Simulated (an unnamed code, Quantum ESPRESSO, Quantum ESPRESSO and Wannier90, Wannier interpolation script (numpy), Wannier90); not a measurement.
## 1T MoClI monolayer: anomalous Hall and Nernst conductivities from Wannier functions

Wanted: a Wannier model of 1T MoClI monolayer with spin–orbit coupling, checked against the run, and its Hall response.

Program: Quantum ESPRESSO and Wannier90. Level of theory: PBE with U = 1 eV on Mo, plane waves, spinors with spin–orbit coupling; Wannier interpolation. Results are calculated unless marked as measured.

### Step 1. The structure

The cell holds 3 atoms: 1 Mo, 1 Cl and 1 I. Cell: a = 3.766 Å, b = 3.766 Å, c = 16.130 Å, α = 90.0°, β = 90.0°, γ = 120.0°. own sheet built from covalent radii, 13 A of vacuum; start for a relaxation. Vacuum lies along c.

 

### Step 2. Coarse relaxation

The built sheet is only a guess, so atoms and in-plane cell are relaxed first, cheaply: no spin–orbit coupling and a coarse mesh. The height of the cell is held.

The input, input.yaml:

```yaml
crystal:
  lattice:
    - [3.76614, 0.0, 0.0]
    - [-1.88307, 3.261573, 0.0]
    - [0.0, 0.0, 16.13]
  atoms:
    - { symbol: Mo, position: [0.0, 0.0, 0.5128934], spin: 2.0 }
    - { symbol: Cl, position: [0.33333333, 0.66666667, 0.59047898] }
    - { symbol: I, position: [0.66666667, 0.33333333, 0.39662762] }
magnetization:
  spin_polarized: true
kpoints:
  mp_grid: { grid: [5, 5, 1] }
scf:
  occupations: { method: fermi_dirac, width: 0.05 }
  max_iter: 100
  lower_state_search: "off"
hamiltonian:
  xc: pbe
  hubbard: { sites: [{ species: Mo, l: d, u_eff: 1.0 }] }
  pseudopotentials: { kind: paw, paw: { folder: soft_1 } }
relax:
  adjacent_minimum: "off"
  f_tol: 0.05
  max_steps: 40
  cell: { fix: [c, alpha, beta] }
```

On the command line:

```console
> dft run input.yaml --threads 4 --pin off --max-ram 10240MiB --backend cpu --events-out ev --progress --plain --runs-dir out
```

Numbers of over 12 decimals in the logs are rounded to 6 here.

The program printed:

```text
Mo: projections on atomic orbitals take those of the free atom [Ar 3d10] 4s2 4p6 4d5 5s1, of charge +0.00 (hamiltonian.pseudopotentials.projection_atoms); the dataset's partial waves leave at most 6.0e-6 of an orbital's norm unspanned inside its sphere
[...]
cell:  # Å, volume = 200.6325 Å³
    - [3.789816, 1.7523939385529153e-18, 0]
    - [-1.894908, 3.282077, 0]
    - [0, 0, 16.13]
  atoms:
    - { symbol: Mo, position: [-1.6855130513494781e-18, 0, 0.507576] }
    - { symbol: Cl, position: [0.333333, 0.666667, 0.591405] }
    - { symbol: I, position: [0.666667, 0.333333, 0.401018] }
[key lines of the parts left out:]
SCF converged after 8 iterations
Magnetization: 2.0000 μB (20.0000 up, 18.0000 down)
Free energy (F): -13547.739316 eV
Fermi energy:    1.690032 eV
P = ⅓ Tr σ = 0.0044 GPa (0.044 kbar)
```

It took 9.4 s on 4 threads of Arm Neoverse V1, shared host; peak memory 0.52 GiB; 34 s of CPU time.

Relaxation path:

```csv
step,energy less that of the first step (eV),largest force component (eV/Å),pressure (GPa),volume (Å³)
1,0.0000,0.8032,-0.24,198.13
2,-0.0448,0.2463,0.49,197.52
3,-0.0376,0.3679,-0.51,201.07
4,-0.0535,0.0323,0.00,200.63
5*,-0.0536,0.0323,0.00,200.63
```

Relaxation steps marked * repeat the geometry before them on a plane-wave basis chosen anew for their cell, so energy and pressure can jump there. Relaxation step 3 was tried and not accepted.

Forces are held to the 6 operations that the run works with; a distortion that breaks them can't arise in this run.

```csv
cell as run,before,after,change
a (Å),3.766,3.790,+0.6 %
b (Å),3.766,3.790,+0.6 %
```

The atoms that moved most (Å, along periodic axes as changes of fractional coordinates times the final cell, across vacuum about the mean position):

```csv
atom,dx,dy,dz,length
Mo1,0.000,0.000,-0.086,0.086
I3,0.000,0.000,0.071,0.071
Cl2,0.000,0.000,0.015,0.015
```

The relaxed structure:

```xyz
3
Lattice="3.7898 0.0000 0.0000 -1.8949 3.2821 0.0000 0.0000 0.0000 16.1300" Properties=species:S:1:pos:R:3
Mo    0.0000    0.0000    8.1872
Cl    0.0000    2.1881    9.5394
I     1.8949    1.0940    6.4684
```

### Step 3. Relaxation

A finer mesh and a tighter force limit carry the relaxation on; a new start also renews the basis for the changed cell.

input.yaml, the sections that differ from step 2:

```yaml
crystal:
  lattice:
    - [3.7898162916, 0.0, 0.0]
    - [-1.8949081458, 3.2820771842, 0.0]
    - [0.0, 0.0, 16.13]
  atoms:
    - { symbol: Mo, position: [0.0, 0.0, 0.5075762949], spin: 2.0 }
    - { symbol: Cl, position: [0.3333333333, 0.6666666667, 0.5914053952] }
    - { symbol: I, position: [0.6666666667, 0.3333333333, 0.4010183099] }
kpoints:
  mp_grid: { grid: [7, 7, 1] }
relax:
  adjacent_minimum: "off"
  f_tol: 0.01
  max_steps: 60
  cell: { fix: [c, alpha, beta] }
# magnetization, scf, hamiltonian: as in step 2
```

The program printed:

```text
[...]
Crystal: 3 atoms, lattice volume = 200.633 Å³
Basis set: ecut = 420 eV, 3941 PW (Γ), exchange–correlation on 54×54×216 points (8 copies of the dense FFT grid, shifted against one another)
Bands: 24, of which v1, the nominal top of the filled ones, is band 19 counted from 1 (18 counted from 0)
Symmetry: 6 space group operations
[...]
Occupation matrices written to <dir>
--- Relaxed structure (5 steps of the walk, 4 accepted, 1 SCFs on fresh bases) ---
[...]
cell:  # Å, volume = 203.4889 Å³
    - [3.816698, 0.0, 0]
    - [-1.908349, 3.305358, 0]
    - [0, 0, 16.13]
  atoms:
    - { symbol: Mo, position: [0, 0, 0.506897] }
    - { symbol: Cl, position: [0.333333, 0.666667, 0.590645] }
    - { symbol: I, position: [0.666667, 0.333333, 0.402457] }
[key lines of the parts left out:]
SCF converged after 9 iterations
Magnetization: 2.0000 μB (20.0000 up, 18.0000 down)
Free energy (F): -13547.753343 eV
Fermi energy:    1.598149 eV
P = ⅓ Tr σ = -0.0030 GPa (-0.030 kbar)
```

Wall time 17 s (4 threads); peak memory 0.53 GiB.

Relaxation path:

```csv
step,energy less that of the first step (eV),largest force component (eV/Å),pressure (GPa),volume (Å³)
1,0.0000,0.1101,0.05,200.63
2,-0.0018,0.0482,0.14,202.28
3,0.0006,0.1646,-0.20,203.98
4,-0.0023,0.0130,0.01,203.23
5,-0.0023,0.0048,0.00,203.49
6*,-0.0024,0.0049,0.00,203.49
```

Relaxation steps marked * repeat the geometry before them on a plane-wave basis chosen anew for their cell, so energy and pressure can jump there. Relaxation step 3 was tried and not accepted.

Forces are held to the 6 operations that the run works with; a distortion that breaks them can't arise in this run.

```csv
cell as run,before,after,change
a (Å),3.790,3.817,+0.7 %
b (Å),3.790,3.817,+0.7 %
```

The atoms that moved most (Å, along periodic axes as changes of fractional coordinates times the final cell, across vacuum about the mean position):

```csv
atom,dx,dy,dz,length
I3,0.000,0.000,0.023,0.023
Cl2,0.000,0.000,-0.012,0.012
Mo1,0.000,0.000,-0.011,0.011
```

The relaxed structure:

```
Mo Cl I
1.0
     3.81670    0.00000    0.00000
    -1.90835    3.30536    0.00000
     0.00000    0.00000   16.13000
Mo Cl I
1 1 1
Cartesian
  0.0000 0.0000 8.1763
  0.0000 2.2036 9.5271
  1.9083 1.1018 6.4916
```

The relaxations use PAW potentials, the runs below norm-conserving ones.

### Step 4. The state with spin–orbit coupling

Without spin–orbit coupling the anomalous Hall conductivity of a collinear magnet vanishes, so the run uses two-component states. It also sets the energy scale for the windows of the Wannier step. With the coupling on, the direction of the moments lowers the symmetry and decides which components may be finite.

Starting order: parallel moments, majority spin along (0.00, 0.00, 1.00).

The input, scf.in:

```
&control
  calculation = 'scf', prefix = 'w', outdir = './tmp', pseudo_dir = './pseudo'
/
&system
  ibrav = 0, nat = 3, ntyp = 3
  ecutwfc = 68
  occupations = 'smearing', smearing = 'fd', degauss = 0.003675
  nbnd = 39
  noncolin = .true., lspinorb = .true.
  starting_magnetization(1) = 0.214, angle1(1) = 0.0000, angle2(1) = 0.0000
/
&electrons
  conv_thr = 1e-09, mixing_beta = 0.4, mixing_mode = 'plain', electron_maxstep = 100
/
CELL_PARAMETERS angstrom
 3.81669847 0.00000000 -0.00000000
 -1.90834924 3.30535784 -0.00000000
 -0.00000000 -0.00000000 16.13000000
ATOMIC_SPECIES
 Mo 1.0 Mo.upf
 Cl 1.0 Cl.upf
 I 1.0 I.upf
ATOMIC_POSITIONS crystal
 Mo 0.00000000 0.00000000 0.50689743
 Cl 0.33333333 0.66666667 0.59064548
 I 0.66666667 0.33333333 0.40245709
K_POINTS automatic
 6 6 1 0 0 0
HUBBARD ortho-atomic
 U Mo-4d 1.0
```

On the command line:

```console
> OMP_NUM_THREADS=1 mpirun -n 4 pw.x -nk 4 -in scf.in > scf.out
```

The program printed:

```text
[excerpt: banner, timings and solver notes left out]
Program PWSCF v.7.5 starts
     bravais-lattice index     =            0
     lattice parameter (alat)  =       7.2125  a.u.
     unit-cell volume          =    1373.2111 (a.u.)^3
     number of atoms/cell      =            3
     number of atomic types    =            3
     number of electrons       =        28.00
     number of Kohn-Sham states=           39
     kinetic-energy cutoff     =      68.0000  Ry
     charge density cutoff     =     272.0000  Ry
     scf convergence threshold =      1.0E-09
     mixing beta               =       0.4000
     number of iterations used =            8  plain     mixing
     Exchange-correlation= PBE
                           (   1   4   3   4   0   0   0)
     Noncollinear calculation with spin-orbit
     Hubbard projectors: ortho-atomic
     Hubbard parameters of DFT+U (Dudarev formulation) in eV:
     U(Mo-4d) =  1.0000
     Internal variables: lda_plus_u =T, lda_plus_u_kind = 0
     Internal variables: orbital_resolved =F, hub_pot_fix =F, apply_U = F
     celldm(1)=   7.212515  celldm(2)=   0.000000  celldm(3)=   0.000000
     celldm(4)=   0.000000  celldm(5)=   0.000000  celldm(6)=   0.000000
     crystal axes: (cart. coord. in units of alat)
               a(1) = (   1.000000   0.000000  -0.000000 )
               a(2) = (  -0.500000   0.866025  -0.000000 )
               a(3) = (  -0.000000  -0.000000   4.226166 )
     reciprocal axes: (cart. coord. in units 2 pi/alat)
               b(1) = (  1.000000  0.577350  0.000000 )
               b(2) = (  0.000000  1.154701  0.000000 )
               b(3) = (  0.000000  0.000000  0.236621 )
     PseudoPot. # 1 for Mo read from file:
     ./pseudo/Mo.upf
     Pseudo is Norm-conserving + core correction, Zval = 14.0
     Generated using ONCVPSP code by D. R. Hamann
     PseudoPot. # 2 for Cl read from file:
     ./pseudo/Cl.upf
     Pseudo is Norm-conserving + core correction, Zval =  7.0
     Generated using ONCVPSP code by D. R. Hamann
     PseudoPot. # 3 for I  read from file:
     ./pseudo/I.upf
     Pseudo is Norm-conserving + core correction, Zval =  7.0
     Generated using ONCVPSP code by D. R. Hamann
     atomic species   valence    mass     pseudopotential
     Mo               14.00     1.00000     Mo( 1.00)
     Cl                7.00     1.00000     Cl( 1.00)
[... cut ...]
    -0.7506  -0.1970   0.1121   1.1615   1.2807   1.9899   2.1699   2.2778
     2.5624   2.8912   4.9735   5.1005   5.5658   5.7444   6.0069
          k =-0.1667 0.4811 0.0000 ( 12993 PWs)   bands (ev):
   -60.6797 -59.5099 -36.2843 -35.8669 -34.1153 -33.4802 -33.1799 -32.7949
   -15.7409 -15.6957 -13.0825 -13.0717  -5.6427  -5.3915  -5.0018  -4.8979
    -4.4520  -4.3562  -4.2312  -3.9248  -3.6889  -3.4548  -3.1943  -2.9509
    -0.7736  -0.0971   0.1763   0.9871   1.8733   2.0591   2.3277   2.6380
     2.8321   3.4735   4.9236   5.2847   5.9607   6.2091   6.5185
          k =-0.3333 0.5774 0.0000 ( 13020 PWs)   bands (ev):
   -60.6792 -59.5097 -36.2874 -35.8675 -34.1202 -33.4819 -33.1794 -32.8007
   -15.7106 -15.6611 -12.9700 -12.9649  -5.2946  -5.1240  -5.0218  -4.9296
    -4.9056  -4.8836  -4.1585  -3.9220  -3.9179  -3.6931  -3.4861  -3.2533
    -0.5342  -0.2099   0.2690   1.7669   1.7747   1.8497   1.9846   2.5889
     2.8777   3.4669   5.3052   5.7055   6.2383   6.6090   7.0088
     the Fermi energy is     1.2393 ev
!    total energy              =    -199.17306882 Ry
     estimated scf accuracy    <          8.2E-10 Ry
     smearing contrib. (-TS)   =      -0.00068161 Ry
     internal energy E=F+TS    =    -199.17238721 Ry
     The total energy is F=E-TS. E is the sum of the following terms:
     one-electron contribution =    -666.50636711 Ry
     hartree contribution      =     335.23680604 Ry
     xc contribution           =     -37.59430019 Ry
     ewald contribution        =     169.63429285 Ry
     Hubbard energy            =       0.05718119 Ry
     total magnetization       =     0.00    -0.00     2.00 Bohr mag/cell
     absolute magnetization    =     2.07 Bohr mag/cell
     convergence has been achieved in  17 iterations
     XML data file, charge density, pseudopotentials, collected wavefunctions
     Called by init_run:
     Called by electrons:
     Called by c_bands:
     Called by *egterg:
     Called by h_psi:
     General routines
     Parallel routines
     Hubbard U routines
=------------------------------------------------------------------------------=
   JOB DONE.
=------------------------------------------------------------------------------=
Note: The following floating-point exceptions are signalling: IEEE_UNDERFLOW_FLAG
Note: The following floating-point exceptions are signalling: IEEE_UNDERFLOW_FLAG
Note: The following floating-point exceptions are signalling: IEEE_UNDERFLOW_FLAG
Note: The following floating-point exceptions are signalling: IEEE_UNDERFLOW_FLAG
Note: The following floating-point exceptions are signalling: IEEE_UNDERFLOW_FLAG
Note: The following floating-point exceptions are signalling: IEEE_UNDERFLOW_FLAG
Note: The following floating-point exceptions are signalling: IEEE_UNDERFLOW_FLAG
```

Numbers from this step:

```
Fermi energy           : 1.239 eV
magnetization          : 0, 0, 2 μB
absolute magnetization : 2.07 μB
```

Spin moment in the sphere by atom:

```csv
atom,x (μB),y (μB),z (μB),size
Mo1,0.00,0.00,1.51,1.51
Cl2,0.00,0.00,0.02,0.02
I3,0.00,0.00,0.00,0.00
```

The run ends ferromagnetic, in the typed pattern.

### Step 5. Reference path

A path that lies mostly off the mesh serves as the test of the interpolation.

The input, bands.in:

```
&control
  calculation = 'bands', prefix = 'w', outdir = './tmp', pseudo_dir = './pseudo', verbosity = 'low'
/
&system
  ibrav = 0, nat = 3, ntyp = 3
  ecutwfc = 68
  occupations = 'smearing', smearing = 'fd', degauss = 0.003675
  nbnd = 39
  noncolin = .true., lspinorb = .true.
  starting_magnetization(1) = 0.214, angle1(1) = 0.0000, angle2(1) = 0.0000
/
&electrons
  conv_thr = 1e-09, mixing_beta = 0.4, mixing_mode = 'plain', electron_maxstep = 100, diago_full_acc = .true.
/
CELL_PARAMETERS angstrom
 3.81669847 0.00000000 -0.00000000
 -1.90834924 3.30535784 -0.00000000
 -0.00000000 -0.00000000 16.13000000
ATOMIC_SPECIES
 Mo 1.0 Mo.upf
 Cl 1.0 Cl.upf
 I 1.0 I.upf
ATOMIC_POSITIONS crystal
 Mo 0.00000000 0.00000000 0.50689743
 Cl 0.33333333 0.66666667 0.59064548
 I 0.66666667 0.33333333 0.40245709
K_POINTS crystal_b
4
 0.00000000 0.00000000 0.00000000 10
 0.50000000 -0.00000000 -0.00000000 10
 0.33333333 0.33333333 -0.00000000 10
 0.00000000 0.00000000 0.00000000 10
HUBBARD ortho-atomic
 U Mo-4d 1.0
```

On the command line:

```console
> OMP_NUM_THREADS=1 mpirun -n 4 pw.x -nk 4 -in bands.in > bands.out
```

The program printed:

```text
[excerpt: banner, timings and solver notes left out]
[banner, memory and clock lines left out]
     bravais-lattice index     =            0
     lattice parameter (alat)  =       7.2125  a.u.
     unit-cell volume          =    1373.2111 (a.u.)^3
     number of atoms/cell      =            3
     number of atomic types    =            3
     number of electrons       =        28.00
     number of Kohn-Sham states=           39
     kinetic-energy cutoff     =      68.0000  Ry
     charge density cutoff     =     272.0000  Ry
     Exchange-correlation= PBE
[...]
2.9586   3.1277   3.3899   3.6183   4.5217   4.6316   4.9592
          k = 0.0000 0.0000 0.0000 ( 13053 PWs)   bands (ev):
   -60.6828 -59.5130 -36.2609 -35.8618 -34.0758 -33.4633 -33.1842 -32.7523
   -16.0269 -15.9831 -13.7780 -13.7599  -5.6207  -5.2197  -4.5000  -4.4338
    -4.2215  -4.1241  -3.1658  -3.1249  -2.0277  -1.9546  -1.5961  -1.4224
    -0.8418  -0.7997  -0.4693   0.8007   0.8926   1.5015   2.3176   2.5431
     3.0475   3.1932   3.2891   3.5198   4.4220   4.5229   4.8978
     XML data file, pseudopotentials, collected wavefunctions
     Hubbard U routines
     Hubbard U routines
```

### Step 6. Non-self-consistent run

This interface needs every point of a uniform mesh, without symmetry, and many empty states for the outer window.

The input, nscf.in:

```
&control
  calculation = 'nscf', prefix = 'w', outdir = './tmp', pseudo_dir = './pseudo', verbosity = 'low'
/
&system
  ibrav = 0, nat = 3, ntyp = 3
  ecutwfc = 68
  occupations = 'smearing', smearing = 'fd', degauss = 0.003675
  nbnd = 102
  noncolin = .true., lspinorb = .true.
  starting_magnetization(1) = 0.214, angle1(1) = 0.0000, angle2(1) = 0.0000
  nosym = .true., noinv = .true.
/
&electrons
  conv_thr = 1e-09, mixing_beta = 0.4, mixing_mode = 'plain', electron_maxstep = 100, diago_full_acc = .true.
/
CELL_PARAMETERS angstrom
 3.81669847 0.00000000 -0.00000000
 -1.90834924 3.30535784 -0.00000000
 -0.00000000 -0.00000000 16.13000000
ATOMIC_SPECIES
 Mo 1.0 Mo.upf
 Cl 1.0 Cl.upf
 I 1.0 I.upf
ATOMIC_POSITIONS crystal
 Mo 0.00000000 0.00000000 0.50689743
 Cl 0.33333333 0.66666667 0.59064548
 I 0.66666667 0.33333333 0.40245709
K_POINTS crystal
16
 0.0000000000 0.0000000000 0.0000000000 0.06250000
 0.0000000000 0.2500000000 0.0000000000 0.06250000
 0.0000000000 0.5000000000 0.0000000000 0.06250000
 ... (the rest of the uniform mesh)
HUBBARD ortho-atomic
 U Mo-4d 1.0
```

On the command line:

```console
> OMP_NUM_THREADS=1 mpirun -n 4 pw.x -nk 4 -in nscf.in > nscf.out
```

The program printed:

```text
[excerpt: banner, timings and solver notes left out]
[banner, memory and clock lines left out]
     bravais-lattice index     =            0
     lattice parameter (alat)  =       7.2125  a.u.
     unit-cell volume          =    1373.2111 (a.u.)^3
     number of atoms/cell      =            3
     number of atomic types    =            3
     number of electrons       =        28.00
     number of Kohn-Sham states=          102
     kinetic-energy cutoff     =      68.0000  Ry
     charge density cutoff     =     272.0000  Ry
[...]
11.6143  11.6702  11.8354  11.9089  12.2531  12.3178  12.4773  12.6353
    13.7240  13.8033  13.9534  14.0287  14.1276  14.2932  14.6046  14.7180
    15.0342  15.1315  15.3599  15.4820  15.5166  15.5913  15.7147  15.7949
    16.4001  16.5309  16.7015  16.8353  17.2485  17.3937  17.8391  17.9713
    17.9954  18.0770  18.4165  18.5792  18.8849  18.9684
     the Fermi energy is     1.4007 ev
     (compare with:     1.2393 eV, computed in scf)
     XML data file, pseudopotentials, collected wavefunctions
     Hubbard U routines
     Hubbard U routines
```

### Step 7. The interface to Wannier90

Overlaps between neighbouring points give spreads and the position operator; the spin matrices serve the spin current.

The input, pw2wan.in:

```
&inputpp
  outdir = './tmp', prefix = 'w', seedname = 'w'
  write_mmn = .true., write_amn = .true., write_spn = .true., spn_formatted = .true.
/
```

On the command line:

```console
> OMP_NUM_THREADS=1 mpirun -n 4 pw2wannier90.x -in pw2wan.in > pw2wannier90.out
```

The program printed:

```text
[excerpt: banner, timings and solver notes left out]
[banner, memory and clock lines left out]
     Reading nscf_save data
     ./tmp/w.save/
     IMPORTANT: XC functional enforced from input :
     Exchange-correlation= PBE
                           (   1   4   3   4   0   0   0)
     Any further DFT definition will be discarded
     Please, verify this is what you really want
     Reading collected, re-writing distributed wavefunctions
      Spin CASE ( non-collinear )
  Wannier mode is: standalone
  -----------------
  *** Reading nnkp
  -----------------
[...]
0.000000    0.000000    2.142243  2  1  1    1.000000
[... cut ...]
  *** Compute  A projections
  Number of local k points =       16
  AMN calculated
  ---------------
  *** Compute  M
  ---------------
  Number of local k points =       16
  MMN calculated
  ------------------
  *** Compute  Spin
  ------------------
  Number of local k points =       16
  SPIN calculated
  *** Orbital terms are not computed
  *** SHC terms are not computed
  ----------------
  *** Write bands
  ----------------
  *** Plot info is not printed
  *** Parity info is not printed
  ------------
  *** Stop pp
  ------------
     Internal routines:
     Internal routines:
```

(Continued in part 2 of 3.)

[Logs and program files are shortened in this print: banners, set-up blocks, solver, clock and traceback lines can be left out without a mark of their own.]

[Logs are printed without paths, hosts, clocks, repeated set-up lines and the standing remarks that a program may print on its own settings, such as how far it seeks lower states.]

[Hosts, paths, dates, database ids (printed as entryN), source tags and the programs' standing remarks are cut or masked in the printed files.]

[Where a cell is said to come from a database of computed structures, the database is the Materials Project.]

[Lattice constants of own cells that a recipe calls measured were typed without a cited source.]
